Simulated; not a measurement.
# Puckered GeSe bilayer (AB) in a perpendicular field, part 2 of 3

What dipole does a perpendicular field induce in the puckered GeSe bilayer (AB), and does the gap follow? A positive field points along +c.

Plane-wave DFT, PBE-D3(BJ), built-in PAW.

So far. Step 2 (Relaxation): The lattice constant a goes from 4.260 to 4.316 Å.

**3. Single point, field 0, start network**

A sawtooth potential applies the field, turning back in the middle of the vacuum. With the dipole correction the typed value is the field outside the slab. The induced dipole is small, so the SCF threshold is tight.

The cell differs from the one that the last finished run ended in (c 47.392 → 26.071 Å).

Input file input.yaml:

```yaml
crystal:
  lattice:
    - [4.3158741467, 0.0, 0.0]
    - [0.0, 3.9295510464, 0.0]
    - [0.0, 0.0, 26.071278662]
  atoms:
    - { symbol: Ge, position: [0.0459451738, 0.0, 0.3452074644] }
    - { symbol: Se, position: [0.4524343159, 0.5, 0.3458589317] }
    - { symbol: Se, position: [0.9536181761, 0.0, 0.4412433424] }
    - { symbol: Ge, position: [0.5480023341, 0.5, 0.4427654303] }
    - { symbol: Ge, position: [0.0480023341, 0.5, 0.5572345697] }
    - { symbol: Se, position: [0.4536181761, 0.0, 0.5587566576] }
    - { symbol: Se, position: [0.9524343159, 0.5, 0.6541410683] }
    - { symbol: Ge, position: [0.5459451738, 0.0, 0.6547925356] }
kpoints:
  mp_grid: { grid: [10, 12, 1] }
  band_path:
    path:
      - [0, 0, 0]
      - [0.5, 0, 0]
      - [0.5, 0.5, 0]
      - [0, 0, 0]
      - [0, 0.5, 0]
      - [0.5, 0.5, 0]
    npoints: 16
hamiltonian:
  xc: pbe
  dispersion: d3bj
scf:
  occupations: { method: fermi_dirac, width: 0.02585 }
  convergence: { dr2_threshold: 1.0e-10 }
efield:
  axis: 3
  dipole_correction: true
  ramp_position: 0.97
  ramp_width: 0.06
  amplitude: 0
output:
  dos: { projected: true, e_range: [-6, 5] }
  write_potential: true
  write_density: true
  volumetric_format: npy
  elf: true
```

Launch:

```sh
$ dft run input.yaml --threads 4 --pin off --max-ram 8192MiB --backend cpu --events-out ev --progress --plain --runs-dir out
```

Numbers of over 12 decimals in the logs are rounded to 6 here.

The log of the run:

```text
[...]
Crystal: 8 atoms, lattice volume = 442.154 Å³
Basis set: ecut = 420 eV, 8661 PW (Γ)
Bands: 72, of which v1, the nominal top of the filled ones, is band 60 counted from 1 (59 counted from 0)
Symmetry: 2 space group operations
k-points: 42 of 120 (time reversal used)
[...]
SCF iter   1: F=—  HF=-39060.271856 eV  |F-HF|=—  |Δ(HF+E_count)|=         —  Δρ=1.37e-3  dr2=2.65e-2  ethr=1.77e-3  p=0.000 e·Å  D=7.25e-14 V/Å  ΔV_dip=-0.00 eV  dr2_dipole=3.54e-10  V_vac-E_F(+/−)=4.22/4.22 eV  ⟨swp⟩=7.1  Hψ=11361  notcnv=0  defer=20
efield: sawtooth ramp at fractional position 0.9700 (set: `efield.ramp_position`, or a place that a band, a saddle search or an elastic batch's reference lends), width 0.0600; the density the first Hamiltonian is built on has a dipole p = 0.000 e·Å; the dipole correction subtracts the counter field D = 7.25e-14 V/Å, which shifts the + side's vacuum level by -0.00 eV against the − side's; the planar-averaged density in the ramp window peaks in size at 5.9e-6 e/Å³
[...]
SCF iter   2: F=—  HF=-39060.267079 eV  |F-HF|=—  |Δ(HF+E_count)|=   4.78e-3  Δρ=6.91e-4  dr2=1.23e-2  ethr=2.20e-5  p=0.000 e·Å  D=3.98e-6 V/Å  ΔV_dip=-0.00 eV  dr2_dipole=1.08e-9  V_vac-E_F(+/−)=4.19/4.19 eV  ⟨swp⟩=2.6  Hψ=4820  notcnv=0  defer=227
[...]
SCF iter  12: F=-39060.266358 eV  HF=-39060.266358 eV  |F-HF|=3.13e-10  |Δ(HF+E_count)|=  7.28e-12  Δρ=4.64e-8  dr2=2.02e-11  ethr=1.00e-12  p=-0.000 e·Å  D=-5.29e-8 V/Å  ΔV_dip=0.00 eV  dr2_dipole=2.38e-14  V_vac-E_F(+/−)=4.04/4.04 eV  ⟨swp⟩=9.8  Hψ=10157  notcnv=0
[...]
SCF 1 converged in 12 iterations: F = -39060.266358 eV  dr2 = 2.02e-11
[...]
NSCF: frozen V_eff on 81 k-points
efield: sawtooth ramp at fractional position 0.9700 (kept from the solve that this one continues, or follows in the run), width 0.0600; the density the first Hamiltonian is built on has a dipole p = -0.000 e·Å; the dipole correction subtracts the counter field D = -5.29e-8 V/Å, which shifts the + side's vacuum level by +0.00 eV against the − side's; the planar-averaged density in the ramp window peaks in size at 4.0e-6 e/Å³
WARN: The output density's exchange-correlation potential varies sharply where the density is thin. Do not read a vacuum level from v_tot or v_xc, or from such a field of the output density. On a cell that repeats whose density bears no net charge and no dipole along the vacuum's axis use v_es (v_loc + v_h of the components); under efield.dipole_correction with no amplitude use v_es + v_field, which holds any externa [...]
SCF converged after 12 iterations
Free energy (F): -39060.266358 eV
[...]
Internal energy: -39060.266358 eV  (E = F + TS)
E sigma→0 (E₀):  -39060.266358 eV
Fermi energy:    1.449345 eV
Dipole field:    D = -0.000000 V/Å  (p = -0.000000 e·Å, saw-weighted, corrected)
Work function:   Φ+ = 4.0372 eV   Φ− = 4.0372 eV
Levels:          The Fermi level and band energies are counted from a zero that moves with the ramp; work functions are not
[...]
--- Band table (eV; the first three rows and the last of 42) ---
  k-point 0: bands = [... 56 lower, -0.9268, -0.7455, 0.2764, 0.3671, 2.1046, 3.4199, 3.6122, 3.6565, ... 8 higher]
  k-point 1: bands = [... 56 lower, -0.7758, -0.6526, 0.2828, 0.3625, 2.1084, 3.4847, 3.7726, 3.8770, ... 8 higher]
  k-point 2: bands = [... 56 lower, -0.5063, -0.4898, 0.2653, 0.3005, 2.1388, 3.3728, 3.7095, 3.7313, ... 8 higher]
  k-point 41: bands = [... 56 lower, -0.8329, -0.8329, -0.8226, -0.8226, 3.8616, 3.8616, 4.0216, 4.0216, ... 8 higher]
```

It took 98 s on 4 threads of Arm Neoverse V1, shared host; peak memory 2.2 GiB.

Numbers from this step:

| Property | Result |
| --- | --- |
| gap on the k-mesh | 1.178 eV |
| dipole along the normal | -4.70e-7 e·Å |
| gap along the path | 1.151 eV |
| smallest direct gap along the path | 1.151 eV |
| ionisation energy, upper face | 4.613 eV |
| electron affinity, upper face | 3.462 eV |
| gap, the smaller of path and mesh | 1.151 eV |

Running mean over a fixed 2.8 Å (it still follows the layers) of the planar mean; the ramp of the sawtooth is left out. Table of electron's electrostatic potential energy less the Fermi level by z:

z (Å), electron's electrostatic potential energy less the Fermi level (eV) and a bar from the least value:
```
      3.5       4.04 ##############################
      4.0       4.04 ##############################
      4.5       4.04 ##############################
      5.0       4.03 ##############################
      5.5       4.02 ##############################
      6.0       3.98 ##############################
      6.5       3.79 #############################
      7.0       2.95 ##########################
      7.5       1.04 ###################
      8.0      -1.17 ###########
      8.5      -2.69 ######
      9.0      -3.22 ####
      9.5      -3.76 ##
     10.0      -4.29 
     10.5      -4.32 
     11.0      -3.85 ##
     11.5      -3.34 ####
     12.0      -3.01 #####
     12.5      -2.32 #######
     13.0      -1.99 ########
     13.5      -2.23 ########
     14.0      -2.93 #####
     14.5      -3.30 ####
     15.0      -3.75 ##
     15.5      -4.29 
     16.0      -4.33 
     16.5      -3.86 ##
     17.0      -3.28 ####
     17.5      -2.81 #####
     18.0      -1.45 ##########
     18.5       0.72 ##################
     19.0       2.73 #########################
     19.5       3.73 #############################
     20.0       3.97 ##############################
     20.5       4.02 ##############################
     21.0       4.03 ##############################
     21.5       4.04 ##############################
     22.0       4.04 ##############################
     22.5       4.04 ##############################
     23.0       4.04 ##############################
```

The density of states has structure finer than the step of the table below, so its rows give means over 0.25 eV, whole bins alone (the curve runs from -6 to 2.57 eV). Peaks (eV: height): -4.260: 8.24, -3.850: 9.37, -2.610: 10.9, -2.220: 7.82, -1.750: 7.33, -1.260: 12.9, 0.840: 8.63.

The density of states by energy, zero at the Fermi level of the run, which the smearing sets inside the gap; means over each step:

```csv
energy (eV),density of states (states/eV a cell)
-5.75,0
-5.50,1.54
-5.25,2.81
-5.00,3.95
-4.75,3.06
-4.50,4.15
-4.25,6.00
-4.00,5.81
-3.75,6.69
-3.50,5.31
-3.25,5.48
-3.00,6.29
-2.75,5.70
-2.50,7.56
-2.25,5.13
-2.00,4.06
-1.75,5.85
-1.50,6.01
-1.25,7.29
-1.00,2.70
-0.75,1.03
-0.50,0.0155
-0.25,0
0.00,0
0.25,0
0.50,0.0112
0.75,4.30
1.00,4.79
1.25,4.54
1.50,4.21
1.75,5.31
2.00,6.12
2.25,6.81
```

Projected DOS per atom over height of the atomic layer and energy from the Fermi level. Layers: GeSe GeSe GeSe GeSe from below.

Ten even steps from '0' (0.00 states/eV) to '9' (0.84 states/eV), each cell a mean:
```
9889
8888
7557
6666
5665
0000
0000
0000
1111
8778
9999
6666
8778
9999
9889
8778
9999
7997
4554
5665
2332
0000
```
Columns: height of the atomic layer (Å) from 9.01 to 17.1 (not evenly spaced); rows upwards: energy from the Fermi level (eV) from -5.96 to 2.5.

The electronic bands at the labelled points (eV, zero at the Fermi level of the run, which the smearing sets inside the gap):

```csv
point,band 57,band 58,band 59,band 60,band 61,band 62,band 63,band 64
Γ,-2.38,-2.19,-1.17,-1.08,0.66,1.97,2.16,2.21
halfway,-1.82,-1.57,-1.20,-1.15,0.93,1.21,1.68,2.17
X,-1.19,-1.19,-0.89,-0.89,0.86,0.86,1.24,1.24
halfway,-2.19,-2.19,-1.71,-1.71,1.90,1.90,2.87,2.87
S,-2.28,-2.28,-2.27,-2.27,2.41,2.41,2.57,2.57
halfway,-1.94,-1.93,-1.22,-0.99,0.85,1.14,1.72,1.86
Γ,-2.38,-2.19,-1.17,-1.08,0.66,1.97,2.16,2.21
halfway,-1.77,-1.68,-1.30,-1.25,0.81,1.27,1.48,2.03
Y,-1.67,-1.54,-1.53,-1.47,0.80,0.85,0.93,0.94
halfway,-2.38,-2.13,-2.08,-1.81,1.64,1.90,2.34,2.39
S,-2.28,-2.28,-2.27,-2.27,2.41,2.41,2.57,2.57
```

ELF in the ca plane at fractional y = 0.000, with atoms of Ge and Se within 0.2 Å of it. It is the smooth field of the valence electrons, not physical close to the nuclei.

Values, 6 rows by 16 columns, each cell a mean:
```
0.00 0.00 0.00 0.00 0.00 0.09 0.66 0.60 0.35 0.63 0.44 0.73 0.14 0.10 0.07 0.11
0.00 0.00 0.00 0.00 0.00 0.01 0.16 0.40 0.26 0.35 0.68 0.47 0.23 0.66 0.48 0.26
0.00 0.00 0.00 0.00 0.00 0.00 0.01 0.04 0.05 0.07 0.22 0.09 0.56 0.66 0.72 0.30
0.00 0.00 0.00 0.00 0.00 0.00 0.02 0.13 0.15 0.06 0.10 0.06 0.56 0.49 0.66 0.41
0.00 0.00 0.00 0.00 0.00 0.02 0.24 0.38 0.26 0.34 0.65 0.45 0.25 0.67 0.54 0.20
0.00 0.00 0.00 0.00 0.00 0.10 0.65 0.36 0.14 0.63 0.61 0.78 0.14 0.20 0.14 0.04
```
Columns run along c (16.0 Å, from fractional 0.04 to 0.65 of the cell), rows up along a (4.3 Å). Atoms in or near the plane, at fractional coordinates: Ge at (0.35, 0.05), Se at (0.44, 0.95), Se at (0.56, 0.45).

Valence density in the ca plane at fractional y = 0.000, with atoms of Ge and Se within 0.2 Å of it. It is the smooth field of the valence electrons, not physical close to the nuclei.

Ten steps, logarithmic in the rise over the least value, from '0' (0 e/Å³) to '9' (40 e/Å³), each cell a mean:
```
00000000000000000001245411248973100000000000
00000000000000000000111111125642100000000000
00000000000000000000000000012211000000000001
00000000000000000000000000000100000112211113
00000000000000000000000000000000000246531126
00000000000000000000000000000000001269842125
00000000000000000000000000000000001258741112
00000000000000000000001000000000000123321000
00000000000000000000123210011110000011110000
00000000000000000001268621123321000000000000
00000000000000000001379721137862100000000000
```
Columns run along c (16.0 Å, from fractional 0.04 to 0.65 of the cell), rows up along a (4.3 Å). Atoms in or near the plane, at fractional coordinates: Ge at (0.35, 0.05), Se at (0.44, 0.95), Se at (0.56, 0.45).

Electrostatic potential energy in the ca plane at fractional y = 0.000, with atoms of Ge and Se within 0.2 Å of it. With pseudopotentials it is smooth inside the atoms' cores, unlike the true potential.

Ten even steps from '0' (-26 eV) to '9' (5 eV), each cell a mean:
```
99999999999999999997300037525642799999999999
99999999999999999998743578723424899999999998
99999999999999999999988899864357999998899875
99999999999999999999999999998889999853468740
99999999999999999999999999999999998524326620
99999999999999999999999999999999997346624620
99999999999999999999998999999999998335525762
99999999999999999999876789999999998622247887
99999999999999999998510158887679999876789999
99999999999999999986100027742236999999999999
99999999999999999986100016625543899999999999
```
Columns run along c (16.0 Å, from fractional 0.04 to 0.65 of the cell; values clipped at the 3rd and 97th percentile), rows up along a (4.3 Å). Atoms in or near the plane, at fractional coordinates: Ge at (0.35, 0.05), Se at (0.44, 0.95), Se at (0.56, 0.45).

The gap is 1.15 eV, with the valence edge 4.61 eV and the conduction edge 3.46 eV under the upper vacuum level.

**4. Atoms held, field 0.05 V/Å**

input.yaml: that of step 3 with these lines changed.

```diff
@@ -36,5 +36,4 @@
   ramp_width: 0.06
-  amplitude: 0
+  amplitude: 0.05
 output:
-  dos: { projected: true, e_range: [-6, 5] }
   write_potential: true
@@ -42,2 +41 @@
   volumetric_format: npy
-  elf: true
```

The log of the run:

```text
[...]
Crystal: 8 atoms, lattice volume = 442.154 Å³
Basis set: ecut = 420 eV, 8661 PW (Γ)
Bands: 72, of which v1, the nominal top of the filled ones, is band 60 counted from 1 (59 counted from 0)
Symmetry: 2 space group operations
k-points: 42 of 120 (time reversal used)
[...]
k-point 0: bands = [... 56 lower, -0.9210, -0.7452, 0.2748, 0.3685, 2.1041, 3.4192, 3.6110, 3.6575, ... 8 higher]
  k-point 1: bands = [... 56 lower, -0.7767, -0.6518, 0.2811, 0.3641, 2.1079, 3.4842, 3.7718, 3.8774, ... 8 higher]
  k-point 2: bands = [... 56 lower, -0.5109, -0.4855, 0.2625, 0.3031, 2.1384, 3.3724, 3.7075, 3.7328, ... 8 higher]
  k-point 41: bands = [... 56 lower, -0.8444, -0.8349, -0.8217, -0.8105, 3.8518, 3.8711, 4.0054, 4.0376, ... 8 higher]
[key lines of the parts left out:]
SCF converged after 13 iterations
Free energy (F): -39060.267551 eV
Fermi energy:    1.449487 eV
Dipole field:    D = 0.019528 V/Å  (p = 0.047716 e·Å, saw-weighted, corrected)
```

Wall time 1.7 min (4 threads); peak memory 1.8 GiB.

The dipole is 0.0477 e·Å, and the gap 1.149 eV.

**5. Single point, field -0.05 V/Å**

input.yaml: that of step 4 with these lines changed.

```diff
@@ -36,3 +36,3 @@
   ramp_width: 0.06
-  amplitude: 0.05
+  amplitude: -0.05
 output:
```

The log of the run:

```text
[...]
Crystal: 8 atoms, lattice volume = 442.154 Å³
Basis set: ecut = 420 eV, 8661 PW (Γ)
Bands: 72, of which v1, the nominal top of the filled ones, is band 60 counted from 1 (59 counted from 0)
Symmetry: 2 space group operations
k-points: 42 of 120 (time reversal used)
[...]
k-point 0: bands = [... 56 lower, -0.9210, -0.7452, 0.2748, 0.3685, 2.1041, 3.4192, 3.6110, 3.6575, ... 8 higher]
  k-point 1: bands = [... 56 lower, -0.7767, -0.6518, 0.2811, 0.3641, 2.1079, 3.4842, 3.7718, 3.8774, ... 8 higher]
  k-point 2: bands = [... 56 lower, -0.5109, -0.4855, 0.2625, 0.3031, 2.1384, 3.3724, 3.7075, 3.7328, ... 8 higher]
  k-point 41: bands = [... 56 lower, -0.8444, -0.8349, -0.8217, -0.8105, 3.8518, 3.8711, 4.0054, 4.0376, ... 8 higher]
[key lines of the parts left out:]
SCF converged after 13 iterations
Free energy (F): -39060.267551 eV
Fermi energy:    1.449487 eV
Dipole field:    D = -0.019528 V/Å  (p = -0.047716 e·Å, saw-weighted, corrected)
```

The job ended after 1.7 min (4 threads; peak memory 1.8 GiB).

The dipole is -0.0477 e·Å, and the gap 1.149 eV.

**6. Single point, field 0.1 V/Å**

input.yaml: that of step 5 with these lines changed.

```diff
@@ -34,5 +34,5 @@
   dipole_correction: true
-  ramp_position: 0.97
-  ramp_width: 0.06
-  amplitude: -0.05
+  ramp_position: 0.9578
+  ramp_width: 0.0844
+  amplitude: 0.1
 output:
```

The log of the run:

```text
[...]
Crystal: 8 atoms, lattice volume = 442.154 Å³
Basis set: ecut = 420 eV, 8661 PW (Γ)
Bands: 72, of which v1, the nominal top of the filled ones, is band 60 counted from 1 (59 counted from 0)
Symmetry: 2 space group operations
k-points: 42 of 120 (time reversal used)
[...]
k-point 0: bands = [... 56 lower, -0.9112, -0.7440, 0.2702, 0.3725, 2.1026, 3.4171, 3.6074, 3.6604, ... 8 higher]
  k-point 1: bands = [... 56 lower, -0.7795, -0.6495, 0.2763, 0.3683, 2.1065, 3.4824, 3.7695, 3.8784, ... 8 higher]
  k-point 2: bands = [... 56 lower, -0.5198, -0.4777, 0.2560, 0.3095, 2.1370, 3.3712, 3.7027, 3.7363, ... 8 higher]
  k-point 41: bands = [... 56 lower, -0.8560, -0.8474, -0.8106, -0.7986, 3.8418, 3.8803, 3.9888, 4.0532, ... 8 higher]
[key lines of the parts left out:]
SCF converged after 15 iterations
Free energy (F): -39060.271130 eV
Fermi energy:    1.449798 eV
Dipole field:    D = 0.039061 V/Å  (p = 0.095445 e·Å, saw-weighted, corrected)
```

Run time: 1.8 min. Hardware: 4 threads; peak memory 1.8 GiB.

The dipole is 0.0954 e·Å, and the gap 1.141 eV.

**7. Single point, field -0.1 V/Å**

input.yaml: that of step 6 with these lines changed.

```diff
@@ -36,3 +36,3 @@
   ramp_width: 0.0844
-  amplitude: 0.1
+  amplitude: -0.1
 output:
```

The log of the run:

```text
[...]
Crystal: 8 atoms, lattice volume = 442.154 Å³
Basis set: ecut = 420 eV, 8661 PW (Γ)
Bands: 72, of which v1, the nominal top of the filled ones, is band 60 counted from 1 (59 counted from 0)
Symmetry: 2 space group operations
k-points: 42 of 120 (time reversal used)
[...]
k-point 0: bands = [... 56 lower, -0.9112, -0.7440, 0.2702, 0.3725, 2.1026, 3.4171, 3.6074, 3.6604, ... 8 higher]
  k-point 1: bands = [... 56 lower, -0.7795, -0.6495, 0.2763, 0.3683, 2.1065, 3.4824, 3.7695, 3.8784, ... 8 higher]
  k-point 2: bands = [... 56 lower, -0.5198, -0.4777, 0.2560, 0.3095, 2.1370, 3.3712, 3.7027, 3.7363, ... 8 higher]
  k-point 41: bands = [... 56 lower, -0.8560, -0.8474, -0.8106, -0.7986, 3.8418, 3.8803, 3.9888, 4.0532, ... 8 higher]
[key lines of the parts left out:]
SCF converged after 15 iterations
Free energy (F): -39060.271130 eV
Fermi energy:    1.449798 eV
Dipole field:    D = -0.039061 V/Å  (p = -0.095445 e·Å, saw-weighted, corrected)
```

It took 1.8 min on 4 threads; peak memory 1.8 GiB.

The dipole is -0.0954 e·Å, and the gap 1.141 eV.

**8. Atoms held, field 0.2 V/Å**

input.yaml: that of step 7 with these lines changed.

```diff
@@ -36,3 +36,3 @@
   ramp_width: 0.0844
-  amplitude: -0.1
+  amplitude: 0.2
 output:
```

The log of the run:

```text
[...]
Crystal: 8 atoms, lattice volume = 442.154 Å³
Basis set: ecut = 420 eV, 8661 PW (Γ)
Bands: 72, of which v1, the nominal top of the filled ones, is band 60 counted from 1 (59 counted from 0)
Symmetry: 2 space group operations
k-points: 42 of 120 (time reversal used)
[...]
k-point 0: bands = [... 56 lower, -0.8908, -0.7396, 0.2546, 0.3856, 2.0965, 3.4085, 3.5953, 3.6693, ... 8 higher]
  k-point 1: bands = [... 56 lower, -0.7896, -0.6412, 0.2606, 0.3818, 2.1005, 3.4748, 3.7608, 3.8817, ... 8 higher]
  k-point 2: bands = [... 56 lower, -0.5402, -0.4613, 0.2384, 0.3260, 2.1315, 3.3663, 3.6884, 3.7442, ... 8 higher]
  k-point 41: bands = [... 56 lower, -0.8798, -0.8729, -0.7891, -0.7754, 3.8208, 3.8979, 3.9548, 4.0836, ... 8 higher]
[key lines of the parts left out:]
SCF converged after 13 iterations
Free energy (F): -39060.285447 eV
Fermi energy:    1.450087 eV
Dipole field:    D = 0.078130 V/Å  (p = 0.190911 e·Å, saw-weighted, corrected)
```

Wall time 1.8 min (4 threads); peak memory 1.8 GiB; 7.1 min of CPU time.

The dipole is 0.191 e·Å, and the gap 1.111 eV.

**9. Atoms held, field -0.2 V/Å**

input.yaml: that of step 8 with these lines changed.

```diff
@@ -36,3 +36,3 @@
   ramp_width: 0.0844
-  amplitude: 0.2
+  amplitude: -0.2
 output:
```

The log of the run:

```text
[...]
Crystal: 8 atoms, lattice volume = 442.154 Å³
Basis set: ecut = 420 eV, 8661 PW (Γ)
Bands: 72, of which v1, the nominal top of the filled ones, is band 60 counted from 1 (59 counted from 0)
Symmetry: 2 space group operations
k-points: 42 of 120 (time reversal used)
[...]
k-point 0: bands = [... 56 lower, -0.8908, -0.7396, 0.2546, 0.3856, 2.0965, 3.4085, 3.5953, 3.6693, ... 8 higher]
  k-point 1: bands = [... 56 lower, -0.7896, -0.6412, 0.2606, 0.3818, 2.1005, 3.4748, 3.7608, 3.8817, ... 8 higher]
  k-point 2: bands = [... 56 lower, -0.5402, -0.4613, 0.2384, 0.3260, 2.1315, 3.3663, 3.6884, 3.7442, ... 8 higher]
  k-point 41: bands = [... 56 lower, -0.8798, -0.8729, -0.7891, -0.7754, 3.8208, 3.8979, 3.9548, 4.0836, ... 8 higher]
[key lines of the parts left out:]
SCF converged after 13 iterations
Free energy (F): -39060.285447 eV
Fermi energy:    1.450087 eV
Dipole field:    D = -0.078130 V/Å  (p = -0.190911 e·Å, saw-weighted, corrected)
```

Run time: 1.8 min. Hardware: 4 threads; peak memory 1.8 GiB.

The dipole is -0.191 e·Å, and the gap 1.111 eV.

(Part 2 of 3 ends here.)

[Logs are printed without paths, hosts, clocks, repeated set-up lines and the standing remarks that a program may print on its own settings, such as how far it seeks lower states.]

[Hosts, paths, dates, database ids (printed as entryN), source tags and the programs' standing remarks are cut or masked in the printed files.]

[Maps of the electrostatic potential energy from the program leave out the sawtooth potential of an applied field or a dipole correction, so their vacuum need not be flat; planar profiles and work functions include it.]
